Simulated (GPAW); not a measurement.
**1,4-diethynylbenzene between two Ag chains: transmission at several levels**

Wanted: the zero-bias transmission of 1,4-diethynylbenzene between two Ag chains on a ladder of levels, with run times.

Program: GPAW 26.7.0. Level of theory: GPAW LCAO, PAW setups; Landauer transmission from Green's functions with principal layers (ASE), zero bias. Results are calculated unless marked as measured.

## (1) The starting structure

The cell holds 26 atoms: 12 Ag, 10 C and 4 H. Its edges and angles: a = 10.810 Å, b = 9.000 Å, c = 41.621 Å, α = 90.0°, β = 90.0°, γ = 90.0°. Regions: left lead, 6 atoms (6 Ag); channel, 14 atoms (10 C and 4 H); right lead, 6 atoms (6 Ag). Vacuum lies along a and b. The structure is stacked along c, and the current runs across the ab planes.

## (2) GPAW, dzp

The script solves lead and junction separately, takes H and S in the orbital basis, and joins semi-infinite leads through their self-energies; the dzp basis is the working standard.

Input file run.py:

```python
import json
import numpy as np
from ase import Atoms
from ase.transport.calculators import TransportCalculator
from gpaw import GPAW, FermiDirac
from gpaw.lcao.tools import get_lcao_hamiltonian
from scipy.linalg import eigh

# The junction with lead layers at both ends, along the third cell vector
device = Atoms(
    ['Ag', 'Ag', 'Ag', 'Ag', 'Ag', 'Ag', 'C', 'C', 'C', 'H', 'H', 'C', 'C', 'C', 'C', 'H', 'H', 'C', 'C', 'C', 'Ag', 'Ag', 'Ag', 'Ag', 'Ag', 'Ag'],
    positions=[
        [5.40510, 4.50000, 1.33000],
        [5.40510, 4.50000, 3.99000],
        [5.40510, 4.50000, 6.65000],
        [5.40510, 4.50000, 9.31000],
        [5.40510, 4.50000, 11.97000],
        [5.40510, 4.50000, 14.63000],
        [5.40509, 4.50004, 16.78000],
        [5.40509, 4.50007, 17.98083],
        [5.40509, 4.50009, 19.41147],
        [7.56018, 4.50009, 19.57539],
        [3.25000, 4.50010, 19.57539],
        [6.61407, 4.50010, 20.11129],
        [4.19611, 4.50009, 20.11129],
        [6.61407, 4.50009, 21.50935],
        [4.19611, 4.50009, 21.50935],
        [7.56018, 4.50009, 22.04524],
        [3.25000, 4.50009, 22.04524],
        [5.40509, 4.50008, 22.20916],
        [5.40509, 4.50006, 23.63980],
        [5.40510, 4.50003, 24.84063],
        [5.40510, 4.50000, 26.99063],
        [5.40510, 4.50000, 29.65063],
        [5.40510, 4.50000, 32.31063],
        [5.40510, 4.50000, 34.97063],
        [5.40510, 4.50000, 37.63063],
        [5.40510, 4.50000, 40.29063]],
    cell=[[10.8102, 0.0, 0.0], [0.0, 9.0, 0.0], [0.0, 0.0, 41.62063]],
    pbc=True)

# One principal layer of the lead: the first 4 atoms of the device
lead = Atoms(
    ['Ag', 'Ag', 'Ag', 'Ag'],
    positions=[
        [5.40510, 4.50000, 1.33000],
        [5.40510, 4.50000, 3.99000],
        [5.40510, 4.50000, 6.65000],
        [5.40510, 4.50000, 9.31000]],
    cell=[[10.8102, 0.0, 0.0], [0.0, 9.0, 0.0], [0.0, 0.0, 10.64]],
    pbc=True)

settings = dict(mode='lcao', basis='dzp', xc='PBE', h=0.2,
                occupations=FermiDirac(0.1), maxiter=250,
                mixer=dict(beta=0.1, nmaxold=8, weight=100.0),
                convergence=dict(density=0.0001))
energies = np.arange(-2, 2 + 1e-9, 0.05)
eta = 0.0001
n1, n2 = 1, 1
# k and -k transmit alike, so half of the mesh across the current serves
mesh = [(i, j) for i in range(n1) for j in range(n2) if (i, j) <= (-i % n1, -j % n2)]
weights = np.array([1 if (i, j) == (-i % n1, -j % n2) else 2 for i, j in mesh]) / (n1 * n2)


def ground_state(atoms, size, txt):
    atoms.calc = GPAW(kpts={'size': size, 'gamma': True}, symmetry={'tolerance': 1e-3}, txt=txt, **settings)
    atoms.get_potential_energy()
    return atoms.calc.get_fermi_level()


def blocks(atoms, fermi, points, nz, cells):
    """H - E_F S and S between cell 0 and the cells above it, at each point across the current."""
    kz = np.arange(nz) / nz
    calc = atoms.calc.fixed_density(kpts=[(*k, z) for k in points for z in kz], symmetry='off', txt=None)
    H, S = get_lcao_hamiltonian(calc)
    H = (H - fermi * S).reshape(len(H), len(points), nz, *S.shape[1:])
    S = S.reshape(H.shape[1:])
    phases = [np.exp(-2j * np.pi * kz * R) / nz for R in cells]
    return [(np.einsum('skzij,z->ksij', H, p), np.einsum('kzij,z->kij', S, p)) for p in phases]


def pair(a, b):
    return np.block([[a, b], [b.T.conj(), a]])


def count_channels(h, s, cells, nk=240):
    """Half the number of times that the lead's bands cross each energy, unfolded to its shortest repeat."""
    b = len(h) // cells
    bands = []
    for k in (np.arange(nk + 1) + 0.5) / nk:
        hk, sk = h[:b, :b].copy(), s[:b, :b].copy()
        for R in range(1, cells):
            phase, block = np.exp(2j * np.pi * k * R), slice(R * b, (R + 1) * b)
            hk += h[:b, block] * phase + (h[:b, block] * phase).T.conj()
            sk += s[:b, block] * phase + (s[:b, block] * phase).T.conj()
        w, u = eigh(sk)
        x = u[:, w > 1e-5] / w[w > 1e-5]**0.5  # drop near-dependent combinations
        bands.append(np.r_[eigh(x.T.conj() @ hk @ x, eigvals_only=True), [1e9] * (w <= 1e-5).sum()])
    below = np.array(bands)[:, :, None] < energies
    return (below[1:] != below[:-1]).sum((0, 1)) / 2


fermi_lead = ground_state(lead, (1, 1, 11), 'lead.txt')
fermi_device = ground_state(device, (1, 1, 2), 'device.txt')
T, channels, eigen, tail, misfit, shifts = [], [], [], 0.0, 0.0, []
for first in range(0, len(mesh), 164):
    points = [(i / n1, j / n2) for i, j in mesh[first:first + 164]]
    (H0k, S0k), (H1k, S1k), (H2k, _) = blocks(lead, fermi_lead, points, 5, range(3))
    [(Hk, Sk)] = blocks(device, fermi_device, points, 2, [0])
    tail = max(tail, abs(H2k).max())
    for H0, S0, H1, S1, H, S in zip(H0k, S0k, H1k, S1k, Hk, Sk):
        n = len(S0)
        # Shift the lead onto the potential of the device's first layer
        shift = ((H[:, 0, 0] - H0[:, 0, 0]) / S0[0, 0]).real.mean()
        shifts.append(shift)
        misfit = max(misfit, abs(H[:, :n, :n] - H0 - shift * S0).max())
        Tk, Ck, Ek = [], [], []
        for s in range(len(H)):
            t = s % len(H0)  # a lead without moments serves both spins
            h1, s1 = pair(H0[t] + shift * S0, H1[t] + shift * S1), pair(S0, S1)
            leads = dict(h1=h1, s1=s1, energies=energies, eta=eta, eta1=eta, eta2=eta)
            calc = TransportCalculator(h=H[s], s=S, eigenchannels=3, **leads)
            Tk.append(calc.get_transmission())
            Ek.append(np.sort(calc.eigenchannels_ne, axis=0)[::-1])
            Ck.append(count_channels(h1, s1, 8))
        T.append(Tk)
        channels.append(Ck)
        eigen.append(Ek)
T, channels = np.array(T), np.array(channels)
mean, open_channels = np.einsum('kse,k->se', T, weights), np.einsum('kse,k->se', channels, weights)

print(f'basis functions: device {len(S)}, principal layer {n}')
print(f'Fermi level: lead {fermi_lead:.4f} eV, device {fermi_device:.4f} eV; lead shifted by {np.mean(shifts):.4f} eV')
print(f'largest coupling past the next layer {tail:.2e} eV, largest misfit of the first layer {misfit:.3f} eV')
print('  E-E_F (eV)   ' + 'T (one spin)  channels')
for e, t, c in zip(energies, mean.T, open_channels.T):
    print(f'{e:10.3f}  ', *[f'{x:11.4e}' for x in t], *[f'{x:9.4f}' for x in c])

kT = 8.617333e-5 * 77
fine = np.linspace(energies[0], energies[-1], 4001)
both = np.exp(np.interp(fine, energies, np.log(np.maximum(mean.sum(0) * 2 / len(mean), 1e-30))))
fermi = lambda mu: 1 / (1 + np.exp(np.clip((fine - mu) / kT, -200, 200)))
slope = fermi(0) * (1 - fermi(0)) / kT
G = np.trapezoid(both * slope, fine) / 2
seebeck = -np.trapezoid(both * slope * fine, fine) / (2 * G * 77) * 1e6
print(f'conductance at 77 K: {G:.5g} G0 a cell; thermopower {seebeck:.4g} uV/K')
bias = [0.1, 0.2, 0.5, 1.0, 1.5, 2.0]
current = [38.74 * np.trapezoid(both * (fermi(V / 2) - fermi(-V / 2)), fine) for V in bias]
for V, I in zip(bias, current):
    print(f'current from the zero-bias T(E) at {V} V: {I:.5g} uA')
zero = abs(energies).argmin()
json.dump(dict(energies=energies.tolist(), T=mean.tolist(), channels=open_channels.tolist(), G=G, seebeck=seebeck,
               bias=bias, current=current, tail=tail, misfit=misfit, shift=np.mean(shifts), n_device=len(S), n_lead=n,
               fermi=[fermi_lead, fermi_device], energy=device.get_potential_energy(),
               moments=device.get_magnetic_moments().tolist(), mesh=mesh, weights=weights.tolist(),
               T_k=T[:, :, zero].tolist(), eigen=np.array(eigen[0]).tolist()), open('result.json', 'w'))
```

Launch:

```console
$ OMP_NUM_THREADS=1 OPENBLAS_NUM_THREADS=1 python run.py
```

The program printed:

```text
basis functions: device 474, principal layer 108
Fermi level: lead -3.9429 eV, device -4.1806 eV; lead shifted by 0.0046 eV
largest coupling past the next layer 3.56e-05 eV, largest misfit of the first layer 0.133 eV
  E-E_F (eV)   T (one spin)  channels
    -2.000    2.0804e-01    3.0000
    -1.950    1.9977e-01    3.0000
    -1.900    1.7864e-01    3.0000
    -1.850    1.3206e-01    3.0000
    -1.800    5.2208e-02    3.0000
    -1.750    4.4148e-05    1.0000
    -1.700    2.9199e-05    1.0000
    -1.650    1.4633e-05    1.0000
    -1.600    9.5865e-07    1.0000
    -1.550    4.4847e-14    0.0000
    -1.500    2.3523e-14    0.0000
    -1.450    2.4234e-14    0.0000
    -1.400    2.5726e-14    0.0000
    -1.350    2.8212e-14    0.0000
    -1.300    3.2556e-14    0.0000
    -1.250    4.1307e-14    0.0000
[...]
1.650    8.5611e-09    1.0000
     1.700    4.7767e-09    1.0000
     1.750    2.0808e-09    1.0000
     1.800    4.3632e-10    1.0000
     1.850   -1.8654e-10    1.0000
     1.900    1.8704e-10    1.0000
     1.950    1.5382e-09    1.0000
     2.000    3.8539e-09    1.0000
conductance at 77 K: 2.7959e-06 G0 a cell; thermopower 4.791 uV/K
current from the zero-bias T(E) at 0.1 V: 2.1685e-05 uA
current from the zero-bias T(E) at 0.2 V: 4.3515e-05 uA
current from the zero-bias T(E) at 0.5 V: 0.00011093 uA
current from the zero-bias T(E) at 1.0 V: 0.00023925 uA
current from the zero-bias T(E) at 1.5 V: 0.00050632 uA
current from the zero-bias T(E) at 2.0 V: 0.016004 uA
```

Run time: 2.4 min. Hardware: 1 thread of Arm Neoverse V1, shared host; peak memory 1.7 GiB.

Numbers from this step:

```yaml
conductance: 2.80e-6 G₀
thermopower: 4.791 μV/K
largest_coupling_past_the_next_principal_layer: 3.56e-5 eV
largest_misfit_of_the_first_principal_layer: 0.1334 eV
shift_that_aligns_the_lead: 0.004560 eV
basis_functions_of_the_junction: 474
basis_functions_of_a_principal_layer: 108
transmission_at_the_fermi_level_one_spin: 2.80e-6
open_channels_of_the_lead_at_the_fermi_level_one_spin: 1
```

One spin. The transmission, zone mean by energy, zero at the Fermi level:

| energy (eV) | transmission, zone mean |
| --- | --- |
| -2.00 | 0.208 |
| -1.90 | 0.179 |
| -1.80 | 0.0522 |
| -1.70 | 2.9e-5 |
| -1.55 | 0 |
| -1.45 | 0 |
| -1.35 | 0 |
| -1.25 | 0 |
| -1.15 | 0 |
| -1.05 | 8.0e-4 |
| -1.00 | 0.0108 |
| -0.90 | 1.6e-4 |
| -0.80 | 4.1e-5 |
| -0.70 | 1.8e-5 |
| -0.60 | 1.0e-5 |
| -0.50 | 7.2e-6 |
| -0.40 | 5.7e-6 |
| -0.25 | 4.6e-6 |
| -0.15 | 3.9e-6 |
| -0.05 | 3.2e-6 |
| 0.00 | 2.8e-6 |
| 0.05 | 2.5e-6 |
| 0.15 | 1.8e-6 |
| 0.25 | 1.4e-6 |
| 0.40 | 9.0e-7 |
| 0.50 | 6.8e-7 |
| 0.60 | 5.3e-7 |
| 0.70 | 4.1e-7 |
| 0.80 | 3.2e-7 |
| 0.90 | 2.4e-7 |
| 1.05 | 1.6e-7 |
| 1.15 | 1.2e-7 |
| 1.25 | 8.4e-8 |
| 1.35 | 5.7e-8 |
| 1.45 | 3.6e-8 |
| 1.55 | 2.0e-8 |
| 1.70 | 4.8e-9 |
| 1.80 | 4.4e-10 |
| 1.90 | 1.9e-10 |
| 2.00 | 3.9e-9 |

Crossings of the lead's bands, unfolded to its shortest repeat. The open channels, zone mean by energy, zero at the Fermi level:

| energy (eV) | open channels, zone mean |
| --- | --- |
| -2.000 | 3 |
| -1.800 | 3 |
| -1.600 | 1 |
| -1.400 | 0 |
| -1.200 | 0 |
| -1.000 | 1 |
| -0.800 | 1 |
| -0.600 | 1 |
| -0.400 | 1 |
| -0.200 | 1 |
| 0.000 | 1 |
| 0.200 | 1 |
| 0.400 | 1 |
| 0.600 | 1 |
| 0.800 | 1 |
| 1.000 | 1 |
| 1.200 | 1 |
| 1.400 | 1 |
| 1.600 | 1 |
| 1.800 | 1 |
| 2.000 | 1 |

Not self-consistent under bias; the bias window is split evenly. Current through one cell, from the zero-bias transmission against bias:

```csv
bias (V),"current through one cell, from the zero-bias transmission (nA)"
0.100,0.0217
0.200,0.0435
0.500,0.111
1.000,0.239
1.500,0.506
2.000,16.0
```

The transmission of the three most open eigenchannels by energy, zero at the Fermi level:

```csv
energy (eV),channel 1,channel 2,channel 3
-2.000,0.208,3.9e-4,1.3e-4
-1.800,0.0520,1.3e-4,5.9e-5
-1.600,9.6e-7,0,0
-1.400,0,0,0
-1.200,0,0,0
-1.000,0.0108,0,0
-0.800,4.1e-5,0,0
-0.600,1.0e-5,0,0
```

Couplings past the next layer reach 3.6e-5 eV, small enough to drop; the matrix elements of the cell's first layer differ from the bulk lead's by up to 0.13 eV. That layer keeps its own values in the calculation, and only beyond it is the lead taken as perfect. The Fermi levels of lead and junction count from different zeros of potential, one for each periodic cell; with both set to zero, the small remaining shift is what aligns them. By hand: G = 2.80e-6 × 77.48 μS = 2.2e-4 μS, a resistance of 4.6e6 kΩ; at 0.1 V a linear junction would pass 2.2e-5 μA, and the integral over the bias window gives 2.2e-5 μA. Mott's formula, S = -(π²/3)(k_B²T/e) d ln T/dE, has the prefactor 1.88 μV/K·eV at 77 K; T = 3.16e-6 at -0.05 eV and 2.45e-6 at 0.05 eV give a slope of -2.55 per eV and S = 4.80 μV/K, beside 4.79 μV/K from the thermal integral, which interpolates the same grid.

## (3) Single-zeta polarised basis

One radial function a shell plus polarisation makes the matrices smaller; the question is what that costs.

run.py: that of step 2 with these lines changed.

```diff
@@ -52,3 +52,3 @@
 
-settings = dict(mode='lcao', basis='dzp', xc='PBE', h=0.2,
+settings = dict(mode='lcao', basis='szp(dzp)', xc='PBE', h=0.2,
                 occupations=FermiDirac(0.1), maxiter=250,
```

The program printed:

```text
basis functions: device 286, principal layer 60
Fermi level: lead -3.8927 eV, device -4.4951 eV; lead shifted by 0.0036 eV
largest coupling past the next layer 3.56e-05 eV, largest misfit of the first layer 0.123 eV
  E-E_F (eV)   T (one spin)  channels
    -2.000    1.3815e-01    3.0000
    -1.950    1.3319e-01    3.0000
    -1.900    1.2387e-01    3.0000
    -1.850    1.0947e-01    3.0000
    -1.800    8.4261e-02    3.0000
    -1.750    1.8448e-02    3.0000
    -1.700    5.6403e-06    1.0000
    -1.650    3.6871e-06    1.0000
    -1.600    1.3589e-06    1.0000
    -1.550    6.0089e-14    0.0000
    -1.500    2.1786e-15    0.0000
    -1.450    4.0206e-16    0.0000
    -1.400    1.2010e-16    0.0000
    -1.350    4.7849e-17    0.0000
    -1.300    2.3586e-17    0.0000
    -1.250    1.4548e-17    0.0000
[...]
1.650    2.5757e-09    1.0000
     1.700    2.3660e-09    1.0000
     1.750    2.1762e-09    1.0000
     1.800    2.0026e-09    1.0000
     1.850    1.8448e-09    1.0000
     1.900    1.6997e-09    1.0000
     1.950    1.5656e-09    1.0000
     2.000    1.4408e-09    1.0000
conductance at 77 K: 1.7358e-07 G0 a cell; thermopower 6.031 uV/K
current from the zero-bias T(E) at 0.1 V: 1.3482e-06 uA
current from the zero-bias T(E) at 0.2 V: 2.7171e-06 uA
current from the zero-bias T(E) at 0.5 V: 7.1282e-06 uA
current from the zero-bias T(E) at 1.0 V: 1.6964e-05 uA
current from the zero-bias T(E) at 1.5 V: 5.0827e-05 uA
current from the zero-bias T(E) at 2.0 V: 0.034671 uA
```

It took 78 s on 1 thread; peak memory 1.7 GiB.

Numbers from this step:

```
conductance                                 : 1.74e-7 G₀
thermopower                                 : 6.031 μV/K
largest misfit of the first principal layer : 0.1230 eV
shift that aligns the lead                  : 0.003626 eV
basis functions of the junction             : 286
basis functions of a principal layer        : 60
transmission at the Fermi level (one spin)  : 1.74e-7
```

One spin. Transmission, zone mean against energy, zero at the Fermi level:

```
energy (eV)  transmission, zone mean
      -2.00                    0.138
      -1.90                    0.124
      -1.80                   0.0843
      -1.70                   5.6e-6
      -1.55                        0
      -1.45                        0
      -1.35                        0
      -1.25                        0
      -1.15                        0
      -1.05                   9.8e-8
      -0.95                   0.0229
      -0.90                   4.4e-4
      -0.80                   1.0e-5
      -0.70                   2.5e-6
      -0.60                   1.1e-6
      -0.50                   6.5e-7
      -0.40                   4.7e-7
      -0.25                   3.3e-7
      -0.15                   2.7e-7
      -0.05                   2.0e-7
       0.00                   1.7e-7
       0.05                   1.5e-7
       0.15                   1.0e-7
       0.25                   7.3e-8
       0.40                   4.4e-8
       0.50                   3.2e-8
       0.60                   2.4e-8
       0.70                   1.8e-8
       0.80                   1.4e-8
       0.90                   1.1e-8
       1.05                   8.1e-9
       1.15                   6.6e-9
       1.25                   5.4e-9
       1.35                   4.4e-9
       1.45                   3.7e-9
       1.55                   3.1e-9
       1.70                   2.4e-9
       1.80                   2.0e-9
       1.90                   1.7e-9
       2.00                   1.4e-9
```

Crossings of the lead's bands, unfolded to its shortest repeat. The open channels, zone mean by energy, zero at the Fermi level:

energy (eV), open channels, zone mean and a bar:
```
    -2.00       3.00 ##############################
    -1.90       3.00 ##############################
    -1.80       3.00 ##############################
    -1.70       1.00 ##########
    -1.55       0.00 
    -1.45       0.00 
    -1.35       0.00 
    -1.25       0.00 
    -1.15       0.00 
    -1.05       1.00 ##########
    -0.90       1.00 ##########
    -0.80       1.00 ##########
    -0.70       1.00 ##########
    -0.60       1.00 ##########
    -0.50       1.00 ##########
    -0.40       1.00 ##########
    -0.25       1.00 ##########
    -0.15       1.00 ##########
    -0.05       1.00 ##########
     0.00       1.00 ##########
     0.05       1.00 ##########
     0.15       1.00 ##########
     0.25       1.00 ##########
     0.40       1.00 ##########
     0.50       1.00 ##########
     0.60       1.00 ##########
     0.70       1.00 ##########
     0.80       1.00 ##########
     0.90       1.00 ##########
     1.05       1.00 ##########
     1.15       1.00 ##########
     1.25       1.00 ##########
     1.35       1.00 ##########
     1.45       1.00 ##########
     1.55       1.00 ##########
     1.70       1.00 ##########
     1.80       1.00 ##########
     1.90       1.00 ##########
     2.00       1.00 ##########
```

Not self-consistent under bias; the bias window is split evenly. Current through one cell, from the zero-bias transmission against bias:

| bias (V) | current through one cell, from the zero-bias transmission (nA) |
| --- | --- |
| 0.100 | 0.00135 |
| 0.200 | 0.00272 |
| 0.500 | 0.00713 |
| 1.000 | 0.0170 |
| 1.500 | 0.0508 |
| 2.000 | 34.7 |

Table of transmission of the three most open eigenchannels by energy, zero at the Fermi level:

```csv
energy (eV),channel 1,channel 2,channel 3
-2.000,0.138,5.5e-4,2.0e-5
-1.800,0.0838,4.2e-4,9.4e-6
-1.600,1.4e-6,0,0
```

The conductance, 1.7e-7 G₀, lies a factor of 16 below that of the dzp run.

## (4) Minimal basis

The minimal basis is the cheapest rung: no second zeta and no polarisation.

run.py: that of step 3 with these lines changed.

```diff
@@ -52,3 +52,3 @@
 
-settings = dict(mode='lcao', basis='szp(dzp)', xc='PBE', h=0.2,
+settings = dict(mode='lcao', basis='sz(dzp)', xc='PBE', h=0.2,
                 occupations=FermiDirac(0.1), maxiter=250,
```

The program printed:

```text
basis functions: device 188, principal layer 48
Fermi level: lead -3.8967 eV, device -4.6403 eV; lead shifted by 0.0056 eV
largest coupling past the next layer 3.59e-05 eV, largest misfit of the first layer 0.149 eV
  E-E_F (eV)   T (one spin)  channels
    -2.000    2.1714e-01    3.0000
    -1.950    2.8207e-01    3.0000
    -1.900    3.5079e-01    3.0000
[...]
1.950    1.9181e-09    1.0000
     2.000    2.0707e-09    1.0000
conductance at 77 K: 6.0658e-08 G0 a cell; thermopower 9.075 uV/K
current from the zero-bias T(E) at 0.1 V: 4.7449e-07 uA
current from the zero-bias T(E) at 0.2 V: 9.7646e-07 uA
current from the zero-bias T(E) at 0.5 V: 2.982e-06 uA
current from the zero-bias T(E) at 1.0 V: 1.8317e-05 uA
current from the zero-bias T(E) at 1.5 V: 0.025612 uA
current from the zero-bias T(E) at 2.0 V: 0.025615 uA
```

Wall time 64 s (1 thread); peak memory 1.6 GiB.

This step gave:

```
conductance                                    : 6.07e-8 G₀
thermopower                                    : 9.075 μV/K
largest coupling past the next principal layer : 3.59e-5 eV
largest misfit of the first principal layer    : 0.1485 eV
shift that aligns the lead                     : 0.005567 eV
basis functions of the junction                : 188
basis functions of a principal layer           : 48
transmission at the Fermi level (one spin)     : 6.06e-8
```

The conductance, 6.1e-8 G₀, lies a factor of 46 below that of the dzp run.

[end of part 1 of 2]

[Logs are printed without paths, hosts, clocks, repeated set-up lines and the standing remarks that a program may print on its own settings, such as how far it seeks lower states.]

[Hosts, paths, dates, database ids (printed as entryN), source tags and the programs' standing remarks are cut or masked in the printed files.]
